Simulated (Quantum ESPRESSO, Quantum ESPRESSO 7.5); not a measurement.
**1T-PdS2, 1 layer: solver and mixing choices**

Which eigensolver and mixing suits 1T-PdS2, 1 layer? The physics should not care; the clock does.

Program: Quantum ESPRESSO 7.5. Level of theory: plane-wave DFT, PBE, SSSP efficiency pseudopotentials. Results are calculated unless marked as measured.

### 1. The starting structure

The cell holds 3 atoms: 2 S and 1 Pd. Its edges and angles: a = 3.550 Å, b = 3.550 Å, c = 19.178 Å, α = 90.0°, β = 90.0°, γ = 120.0°. It derives from PdS2. Vacuum lies along c.

Structure file:

```cif
data_structure
_symmetry_space_group_name_H-M 'P 1'
_symmetry_Int_Tables_number 1
_cell_length_a 3.5500
_cell_length_b 3.5500
_cell_length_c 19.1783
_cell_angle_alpha 90.000
_cell_angle_beta 90.000
_cell_angle_gamma 120.000
_cell_volume 209.31
loop_
_atom_site_label
_atom_site_type_symbol
_atom_site_fract_x
_atom_site_fract_y
_atom_site_fract_z
_atom_site_occupancy
S1 S 0.66667 0.33333 0.94321 1
Pd2 Pd 0.00000 0.00000 0.00000 1
S3 S 0.33333 0.66667 0.05679 1
```

### 2. Ground state: david, local-TF mixing, beta 0.4, history 8

The first run is the reference of the series.

Contents of c0.in:

```
&control
  prefix = 'c0'
  outdir = './out'
  pseudo_dir = './pseudo'
  calculation = 'scf'
  tprnfor = .true.
/
&system
  ibrav = 0
  nat = 3
  ntyp = 2
  ecutwfc = 45
  ecutrho = 360
  occupations = 'smearing'
  smearing = 'fd'
  degauss = 0.004
  assume_isolated = 'esm'
  esm_bc = 'bc1'
/
&electrons
  conv_thr = 1e-07
  mixing_beta = 0.4
  electron_maxstep = 80
  mixing_mode = 'local-TF'
  diagonalization = 'david'
  mixing_ndim = 8
/
ATOMIC_SPECIES
  S   32.0600  s_pbe_v1.4.uspp.F.UPF
  Pd  106.4200  Pd_ONCV_PBE-1.0.oncvpsp.upf
CELL_PARAMETERS angstrom
  3.55000000000000 0.00000000000000 0.00000000000000
  -1.77500000000000 3.07439018343476 0.00000000000000
  0.00000000000000 0.00000000000000 19.17826322253916
ATOMIC_POSITIONS crystal
  S   0.666666666667 0.333333333333 -0.056789897950
  Pd  0.000000000000 0.000000000000 0.000000000000
  S   0.333333333333 0.666666666667 0.056789897950
K_POINTS automatic
  12 12 1 0 0 0
```

Launch:

```bash
OMP_NUM_THREADS=1 mpirun -n 4 pw.x -nk 4 -in c0.in > c0.out
```

What it wrote:

```text
Program PWSCF v.7.5 starts
[citation notice left out]

     Parallel version (MPI & OpenMP), running on       4 processor cores
     Number of MPI processes:                 4
     Threads/MPI process:                     1

     MPI processes distributed on     1 nodes
[...]
Current dimensions of program PWSCF are:
     Max number of different atomic species (ntypx) = 10
     Max number of k-points (npk) =  40000
     Max angular momentum in pseudopotentials (lmaxx) =  4
     Message from routine setup:
     using ibrav=0 with symmetry is DISCOURAGED, use correct ibrav instead

     K-points division:     npool     =       4
     Subspace diagonalization in iterative solution of the eigenvalue problem:
     a serial algorithm will be used

     G-vector sticks info
     --------------------
     sticks:   dense  smooth     PW     G-vecs:    dense   smooth      PW
     Sum        1123     559    163               162849    57701    9391

     Using Slab Decomposition

     bravais-lattice index     =            0
     lattice parameter (alat)  =       6.7085  a.u.
     unit-cell volume          =    1412.5155 (a.u.)^3
     number of atoms/cell      =            3
     number of atomic types    =            2
     number of electrons       =        30.00
     number of Kohn-Sham states=           19
     kinetic-energy cutoff     =      45.0000  Ry
     charge density cutoff     =     360.0000  Ry
     scf convergence threshold =      1.0E-07
     mixing beta               =       0.4000
     number of iterations used =            8  local-TF  mixing
     Exchange-correlation= PBE
                           (   1   4   3   4   0   0   0)

     Effective Screening Medium Method
     =================================
     Boundary Conditions: Vacuum-Slab-Vacuum
     total charge in unit cell        =   0.0000
     grid points for fit at edges     =        4

     celldm(1)=   6.708528  celldm(2)=   0.000000  celldm(3)=   0.000000
     celldm(4)=   0.000000  celldm(5)=   0.000000  celldm(6)=   0.000000

     crystal axes: (cart. coord. in units of alat)
               a(1) = (   1.000000   0.000000   0.000000 )
               a(2) = (  -0.500000   0.866025   0.000000 )
               a(3) = (   0.000000   0.000000   5.402328 )

     reciprocal axes: (cart. coord. in units 2 pi/alat)
               b(1) = (  1.000000  0.577350 -0.000000 )
               b(2) = (  0.000000  1.154701  0.000000 )
               b(3) = (  0.000000 -0.000000  0.185105 )

     PseudoPot. # 1 for S  read from file:
     ./pseudo/s_pbe_v1.4.uspp.F.UPF
     Pseudo is Ultrasoft + core correction, Zval =  6.0
     Generated by new atomic code, or converted to UPF format
     Using radial grid of  907 points,  6 beta functions with:
                l(1) =   0
                l(2) =   0
                l(3) =   1
                l(4) =   1
                l(5) =   2
                l(6) =   2
     Q(r) pseudized with  8 coefficients,  rinner =    1.300   1.300   1.300
                                                       1.300   1.300

     PseudoPot. # 2 for Pd read from file:
     ./pseudo/Pd_ONCV_PBE-1.0.oncvpsp.upf
     Pseudo is Norm-conserving, Zval = 18.0
     Generated using ONCVPSP code by D. R. Hamann
     Using radial grid of 1410 points,  6 beta functions with:
                l(1) =   0
                l(2) =   0
                l(3) =   1
                l(4) =   1
                l(5) =   2
                l(6) =   2

     atomic species   valence    mass     pseudopotential
     S                 6.00    32.06000     S ( 1.00)
     Pd               18.00   106.42000     Pd( 1.00)

     12 Sym. Ops., with inversion, found

   Cartesian axes

     site n.     atom                  positions (alat units)
         1        S      tau(   1) = (   0.5000000   0.2886751  -0.3067976  )
         2        Pd     tau(   2) = (   0.0000000   0.0000000   0.0000000  )
         3        S      tau(   3) = (  -0.0000000   0.5773503   0.3067976  )

     number of k points=    19  Fermi-Dirac smearing, width (Ry)=  0.0040
                       cart. coord. in units 2pi/alat
        k(    1) = (   0.0000000   0.0000000   0.0000000), wk =   0.0138889
        k(    2) = (   0.0000000   0.0962250   0.0000000), wk =   0.0833333
        k(    3) = (   0.0000000   0.1924501   0.0000000), wk =   0.0833333
        k(    4) = (   0.0000000   0.2886751   0.0000000), wk =   0.0833333
        k(    5) = (   0.0000000   0.3849002   0.0000000), wk =   0.0833333
        k(    6) = (   0.0000000   0.4811252   0.0000000), wk =   0.0833333
        k(    7) = (   0.0000000  -0.5773503   0.0000000), wk =   0.0416667
        k(    8) = (   0.0833333   0.1443376   0.0000000), wk =   0.0833333
        k(    9) = (   0.0833333   0.2405626   0.0000000), wk =   0.1666667
        k(   10) = (   0.0833333   0.3367877   0.0000000), wk =   0.1666667
[...]
k(   19) = (   0.3333333   0.5773503   0.0000000), wk =   0.0277778

     Dense  grid:   162849 G-vectors     FFT dimensions: (  45,  45, 225)

     Smooth grid:    57701 G-vectors     FFT dimensions: (  30,  30, 160)

     Estimated max dynamical RAM per process >     243.95 MB

     Estimated total dynamical RAM >     856.53 MB

     Initial potential from superposition of free atoms

     starting charge      29.9996, renormalised to      30.0000

     negative rho (up, down):  6.005E-06 0.000E+00
     Starting wfcs are   18 randomized atomic wfcs +    1 random wfcs

     total cpu time spent up to now is        1.1 secs

     per-process dynamical memory:   102.9 Mb

     Self-consistent Calculation

     iteration #  1     ecut=    45.00 Ry     beta= 0.40
     Davidson diagonalization with overlap
     ethr =  1.00E-02,  avg # of iterations = 11.5

     Threshold (ethr) on eigenvalues was too large:
     Diagonalizing with lowered threshold

     Davidson diagonalization with overlap
     c_bands:  1 eigenvalues not converged
     ethr =  3.38E-04,  avg # of iterations = 13.7

     total cpu time spent up to now is        5.4 secs

     total energy              =    -301.41591692 Ry
     estimated scf accuracy    <       0.09028334 Ry

     iteration #  2     ecut=    45.00 Ry     beta= 0.40
[...]
total energy              =    -301.40685121 Ry
     estimated scf accuracy    <       0.04199862 Ry

     iteration #  3     ecut=    45.00 Ry     beta= 0.40
[...]
c_bands:  1 eigenvalues not converged
     c_bands:  2 eigenvalues not converged
[...]
total energy              =    -301.41299270 Ry
     estimated scf accuracy    <       0.00731802 Ry

     iteration #  4     ecut=    45.00 Ry     beta= 0.40
[...]
c_bands:  1 eigenvalues not converged
     c_bands:  2 eigenvalues not converged
     c_bands:  2 eigenvalues not converged
     c_bands:  2 eigenvalues not converged
     c_bands:  2 eigenvalues not converged
[...]
total energy              =    -301.41705285 Ry
     estimated scf accuracy    <       0.00706651 Ry

     iteration #  5     ecut=    45.00 Ry     beta= 0.40
[...]
c_bands:  1 eigenvalues not converged
     c_bands:  1 eigenvalues not converged
[...]
total energy              =    -301.41891864 Ry
     estimated scf accuracy    <       0.00481455 Ry

     iteration #  6     ecut=    45.00 Ry     beta= 0.40
[...]
total energy              =    -301.41872984 Ry
     estimated scf accuracy    <       0.00125486 Ry

     iteration #  7     ecut=    45.00 Ry     beta= 0.40
[...]
c_bands:  2 eigenvalues not converged
     c_bands:  1 eigenvalues not converged
     c_bands:  2 eigenvalues not converged
     c_bands:  2 eigenvalues not converged
[...]
total energy              =    -301.41930211 Ry
     estimated scf accuracy    <       0.00049581 Ry

     iteration #  8     ecut=    45.00 Ry     beta= 0.40
[...]
c_bands:  1 eigenvalues not converged
     c_bands:  1 eigenvalues not converged
     c_bands:  1 eigenvalues not converged
     c_bands:  1 eigenvalues not converged
[...]
total energy              =    -301.41927656 Ry
     estimated scf accuracy    <       0.00034815 Ry

     iteration #  9     ecut=    45.00 Ry     beta= 0.40
[...]
c_bands:  1 eigenvalues not converged
     c_bands:  1 eigenvalues not converged
     c_bands:  1 eigenvalues not converged
[...]
negative rho (up, down):  4.672E-05 0.000E+00

[...]
total energy              =    -301.41928153 Ry
     estimated scf accuracy    <       0.00010375 Ry

     iteration # 10     ecut=    45.00 Ry     beta= 0.40
[...]
c_bands:  1 eigenvalues not converged
[...]
negative rho (up, down):  4.012E-04 0.000E+00

[...]
total energy              =    -301.41916070 Ry
     estimated scf accuracy    <       0.00012617 Ry

     iteration # 11     ecut=    45.00 Ry     beta= 0.40
[...]
negative rho (up, down):  4.913E-04 0.000E+00

[...]
total energy              =    -301.41913937 Ry
     estimated scf accuracy    <       0.00001675 Ry

     iteration # 12     ecut=    45.00 Ry     beta= 0.40
[...]
negative rho (up, down):  4.272E-05 0.000E+00

[...]
total energy              =    -301.41905930 Ry
     estimated scf accuracy    <       0.00001127 Ry

     iteration # 13     ecut=    45.00 Ry     beta= 0.40
[...]
c_bands:  1 eigenvalues not converged
     c_bands:  1 eigenvalues not converged
     c_bands:  1 eigenvalues not converged
     c_bands:  1 eigenvalues not converged
[...]
negative rho (up, down):  1.278E-05 0.000E+00

[...]
total energy              =    -301.41904538 Ry
     estimated scf accuracy    <       0.00000287 Ry

     iteration # 14     ecut=    45.00 Ry     beta= 0.40
[...]
negative rho (up, down):  1.300E-05 0.000E+00

[...]
total energy              =    -301.41904333 Ry
     estimated scf accuracy    <       0.00000027 Ry

     iteration # 15     ecut=    45.00 Ry     beta= 0.40
[...]
negative rho (up, down):  1.359E-05 0.000E+00

[...]
End of self-consistent calculation

          k = 0.0000 0.0000 0.0000 (  7187 PWs)   bands (ev):

   -91.6606 -57.4565 -57.4565 -57.2070 -20.5567 -17.8823 -12.3867 -12.3867
   -11.4527  -9.6652  -9.6652  -6.9423  -6.7831  -6.5159  -6.5159  -3.4672
    -3.4671  -0.6917  -0.6146

          k = 0.0000 0.0962 0.0000 (  7193 PWs)   bands (ev):

   -91.6606 -57.4579 -57.4569 -57.2068 -20.4734 -17.9187 -12.3498 -12.3283
   -11.3846  -9.7576  -9.7170  -7.2482  -6.6368  -6.5393  -6.4940  -3.8493
    -3.5676  -0.5487  -0.4475

          k = 0.0000 0.1925 0.0000 (  7185 PWs)   bands (ev):

   -91.6604 -57.4617 -57.4578 -57.2064 -20.2332 -18.0189 -12.2383 -12.1653
   -11.1968 -10.0327  -9.8313  -7.8018  -6.6850  -6.6567  -6.2624  -4.6108
    -3.7364  -0.2001  -0.0912

          k = 0.0000 0.2887 0.0000 (  7196 PWs)   bands (ev):

   -91.6602 -57.4668 -57.4591 -57.2057 -19.8673 -18.1598 -12.0837 -11.9390
   -10.9946 -10.3771  -9.9112  -8.2344  -7.0943  -7.0625  -6.1278  -5.0049
    -3.7827   0.0830   0.4270

          k = 0.0000 0.3849 0.0000 (  7204 PWs)   bands (ev):

   -91.6599 -57.4719 -57.4604 -57.2050 -19.4347 -18.3163 -12.1020 -11.7250
   -10.9812 -10.3003  -9.8432  -8.4540  -7.7871  -7.6388  -6.5650  -4.6446
    -3.7031  -0.0052   1.0916

          k = 0.0000 0.4811 0.0000 (  7200 PWs)   bands (ev):

   -91.6598 -57.4756 -57.4613 -57.2046 -19.0237 -18.4797 -12.4226 -11.5963
   -10.6739 -10.0761  -9.5592  -8.7970  -8.2819  -8.1585  -7.0879  -4.2284
    -3.6027   0.0103   1.1525

[...]
the Fermi energy is    -5.5102 ev

!    total energy              =    -301.41904311 Ry
     estimated scf accuracy    <       0.00000009 Ry
     smearing contrib. (-TS)   =      -0.00000075 Ry
     internal energy E=F+TS    =    -301.41904237 Ry

     The total energy is F=E-TS. E is the sum of the following terms:
     one-electron contribution =     408.11072089 Ry
     hartree contribution      =    -210.13629368 Ry
     xc contribution           =     -41.70405396 Ry
     ewald contribution        =    -457.68941561 Ry

     convergence has been achieved in  15 iterations

     negative rho (up, down):  1.359E-05 0.000E+00

     Forces acting on atoms (cartesian axes, Ry/au):

     atom    1 type  1   force =     0.00000000   -0.00000000   -0.07055158
     atom    2 type  2   force =    -0.00000000    0.00000000    0.00000000
     atom    3 type  1   force =     0.00000000    0.00000000    0.07055158

     Total force =     0.099775     Total SCF correction =     0.000480

[...]
=------------------------------------------------------------------------------=
   JOB DONE.
=------------------------------------------------------------------------------=
[...]
```

It took 38 s on 4 MPI ranks of Arm Neoverse V2, shared host; peak memory 0.97 GiB; 2.5 min of CPU time.

This step gave:

| Item | Value |
| --- | --- |
| free energy | -4101.0150 eV |
| Fermi energy | -5.510 eV |
| valence top, on the run's zero | -6.079 eV |
| conduction bottom, on the run's zero | -5.005 eV |
| gap by band count | 1.074 eV |
| vacuum line at the lower end of the cell, over the valence top | 6.079 eV |
| vacuum line at the upper end of the cell, over the valence top | 6.079 eV |

Electrostatic potential energy of an electron; zero at the highest filled level of the SCF mesh. Potential energy, planar mean against z:

| z (Å) | potential energy, planar mean (eV) |
| --- | --- |
| -9.5 | 6.08 |
| -9.0 | 6.08 |
| -8.5 | 6.08 |
| -8.0 | 6.08 |
| -7.5 | 6.08 |
| -7.0 | 6.08 |
| -6.5 | 6.08 |
| -6.0 | 6.08 |
| -5.5 | 6.08 |
| -5.0 | 6.08 |
| -4.5 | 6.08 |
| -4.0 | 6.07 |
| -3.5 | 6.05 |
| -3.0 | 5.96 |
| -2.5 | 5.53 |
| -2.0 | 3.51 |
| -1.5 | -4.46 |
| -1.0 | -11.1 |
| -0.5 | -11.3 |
| 0.0 | -20.7 |
| 0.5 | -11.3 |
| 1.0 | -11.1 |
| 1.5 | -4.46 |
| 2.0 | 3.51 |
| 2.5 | 5.53 |
| 3.0 | 5.96 |
| 3.5 | 6.05 |
| 4.0 | 6.07 |
| 4.5 | 6.08 |
| 5.0 | 6.08 |
| 5.5 | 6.08 |
| 6.0 | 6.08 |
| 6.5 | 6.08 |
| 7.0 | 6.08 |
| 7.5 | 6.08 |
| 8.0 | 6.08 |
| 8.5 | 6.08 |
| 9.0 | 6.08 |
| 9.5 | 6.08 |

The program's own clock; routines nest. Time by routine:

| routine | wall time (s) | calls |
| --- | --- | --- |
| PWSCF | 37.54 | 1 |
| electrons | 35.93 | 1 |
| c_bands | 22.89 | 16 |
| cegterg | 19.78 | 80 |
| h_psi | 14.47 | 1063 |
| fftw | 12.1 | 13050 |
| vloc_psi | 11.99 | 1063 |
| sum_band | 4.36 | 16 |
| mix_rho | 4.17 | 16 |
| v_of_rho | 2.55 | 16 |
| ffts | 2.21 | 1410 |
| newd | 2.07 | 16 |
| calbec | 1.49 | 1163 |
| fft | 1.3 | 218 |

The vacuum levels are read from the outermost 0.7 Å of the cell on either side.

The run needed 15 iterations to bring the estimated error under 1e-07 Ry; the largest force on any atom, held or free, is 1.81 eV/Å, so this geometry is far from relaxed and its levels are not those of the real material.

Inside the slab this potential holds the local part of the pseudopotentials, which can be repulsive at the nuclei; only its value in the vacuum has a meaning of its own.

### 3. SCF with pw.x: david, plain mixing, beta 0.4, history 8

c1.in, as its differences from the input of step 2:

```diff
@@ -1,3 +1,3 @@
 &control
-  prefix = 'c0'
+  prefix = 'c1'
   outdir = './out'
@@ -23,3 +23,3 @@
   electron_maxstep = 80
-  mixing_mode = 'local-TF'
+  mixing_mode = 'plain'
   diagonalization = 'david'
```

Launch:

```bash
OMP_NUM_THREADS=1 mpirun -n 4 pw.x -nk 4 -in c1.in > c1.out
```

What it wrote:

```text
[banner, memory and clock lines left out]
Program PWSCF v.7.5 starts
[...]
Message from routine setup:
[...]
number of electrons       =        30.00
     number of Kohn-Sham states=           19
     kinetic-energy cutoff     =      45.0000  Ry
     charge density cutoff     =     360.0000  Ry
[...]
number of k points=    19  Fermi-Dirac smearing, width (Ry)=  0.0040
[...]
Dense  grid:   162849 G-vectors     FFT dimensions: (  45,  45, 225)
[...]
negative rho (up, down):  6.005E-06 0.000E+00
     Starting wfcs are   18 randomized atomic wfcs +    1 random wfcs
[...]
negative rho (up, down):  6.902E-06 0.000E+00
[...]
estimated scf accuracy    <       0.09028334 Ry
[...]
negative rho (up, down):  1.661E-05 0.000E+00
[...]
estimated scf accuracy    <       0.05387691 Ry
[...]
negative rho (up, down):  2.087E-05 0.000E+00
[...]
estimated scf accuracy    <       0.00760902 Ry
[...]
negative rho (up, down):  1.102E-05 0.000E+00
[...]
estimated scf accuracy    <       0.00155314 Ry
[...]
negative rho (up, down):  1.197E-05 0.000E+00
[...]
estimated scf accuracy    <       0.00046089 Ry
[...]
negative rho (up, down):  1.102E-05 0.000E+00
[...]
estimated scf accuracy    <       0.00025302 Ry
[...]
negative rho (up, down):  1.287E-05 0.000E+00
[...]
estimated scf accuracy    <       0.00004058 Ry
[...]
negative rho (up, down):  1.252E-05 0.000E+00
[...]
estimated scf accuracy    <       0.00003987 Ry
[...]
negative rho (up, down):  1.322E-05 0.000E+00
[...]
estimated scf accuracy    <       0.00000130 Ry
[...]
negative rho (up, down):  1.366E-05 0.000E+00
[...]
estimated scf accuracy    <       0.00000860 Ry
[...]
negative rho (up, down):  1.354E-05 0.000E+00
[...]
the Fermi energy is    -5.5082 ev
!    total energy              =    -301.41904297 Ry
     estimated scf accuracy    <       0.00000009 Ry
     smearing contrib. (-TS)   =      -0.00000074 Ry
     internal energy E=F+TS    =    -301.41904223 Ry
[...]
one-electron contribution =     408.11672336 Ry
     hartree contribution      =    -210.14289615 Ry
     xc contribution           =     -41.70345382 Ry
     ewald contribution        =    -457.68941561 Ry
     convergence has been achieved in  11 iterations
     negative rho (up, down):  1.354E-05 0.000E+00
[...]
Total force =     0.099141     Total SCF correction =     0.000064
[...]
```

Elapsed: 29 s, on 4 MPI ranks; peak memory 0.84 GiB.

This step gave:

* Fermi energy: -5.508 eV
* valence top, on the run's zero: -6.077 eV
* conduction bottom, on the run's zero: -5.003 eV
* vacuum line at the lower end of the cell, over the valence top: 6.077 eV
* vacuum line at the upper end of the cell, over the valence top: 6.077 eV

The program's own clock; routines nest. Time by routine:

| routine | wall time (s) | calls |
| --- | --- | --- |
| PWSCF | 28.14 | 1 |
| electrons | 26.53 | 1 |
| c_bands | 19.76 | 12 |
| cegterg | 17.15 | 60 |
| h_psi | 12.57 | 813 |
| vloc_psi | 10.47 | 813 |
| fftw | 10.41 | 11190 |
| sum_band | 3.3 | 12 |
| v_of_rho | 1.85 | 12 |
| newd | 1.6 | 12 |
| calbec | 1.25 | 893 |
| add_vuspsi | 1.05 | 813 |
| s_psi | 1.02 | 813 |
| h_psi:calbec | 1 | 813 |

Counted from each run's own zero (the valence top), the vacuum level differs from the first run's by -2 meV.

(Part 1 of 3 ends here.)

[Logs are printed without paths, hosts, clocks, repeated set-up lines and the standing remarks that a program may print on its own settings, such as how far it seeks lower states.]

[Hosts, paths, dates, database ids (printed as entryN), source tags and the programs' standing remarks are cut or masked in the printed files.]

[Maps of the electrostatic potential energy from the unnamed code leave out the sawtooth potential of an applied field or a dipole correction, so their vacuum need not be flat; planar profiles and work functions include it.]
